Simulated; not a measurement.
# Settings and their price: random alloy of the diamond Si-C (dilute carbon) line, x = 0.0938 (64 atoms)

The cell holds 64 atoms: 58 Si and 6 C. Cell: a = 10.581 Å, b = 10.581 Å, c = 10.581 Å, α = 90.0°, β = 90.0°, γ = 90.0°. It derives from Si (diamond Si-C (dilute carbon)) and C, repeated 2×2×2. Diamond Si-C (dilute carbon): 64 atoms, 6 of 64 Si sites given to C at random, cell and internal coordinates interpolated linearly between the end members (Vegard's rule); not relaxed, displaced by a Gaussian of 0.02 Å. Lattice constants are starting values near those of PBE.

Geometry: as built.

Reference run: Kohn-Sham DFT, PBE, PAW (set soft_2), plane waves, cutoff 420 eV, Γ point, fixed occupations.

```
r.m.s. force component                           : 1.033 eV/Å
pressure                                         : 3.706 GPa
gap (highest filled to lowest empty level) : 0.3569 eV
SCF cycles                                       : 9
time                                             : 7.4 s on 4 threads of AMD EPYC 7B13 (Zen 3), shared host
```

Variants, in no order:
A. functional LDA
B. functional PBEsol
C. functional B3LYP
D. functional HSE06, support functions

Q: Order the variants from the smallest to the largest r.m.s. change of the forces.

B, A, C, D.

| variant | Δ force, r.m.s. (meV/Å) | share of r.m.s. force (%) |
| --- | --- | --- |
| B. functional PBEsol | 10.8 | 1.04 |
| A. functional LDA | 23.0 | 2.23 |
| C. functional B3LYP | 45.1 | 4.37 |
| D. functional HSE06, support functions | 74.4 | 7.20 |

[Logs are printed without paths, hosts, clocks, repeated set-up lines and the standing remarks that a program may print on its own settings, such as how far it seeks lower states.]

[Hosts, paths, dates, database ids (printed as entryN), source tags and the programs' standing remarks are cut or masked in the printed files.]
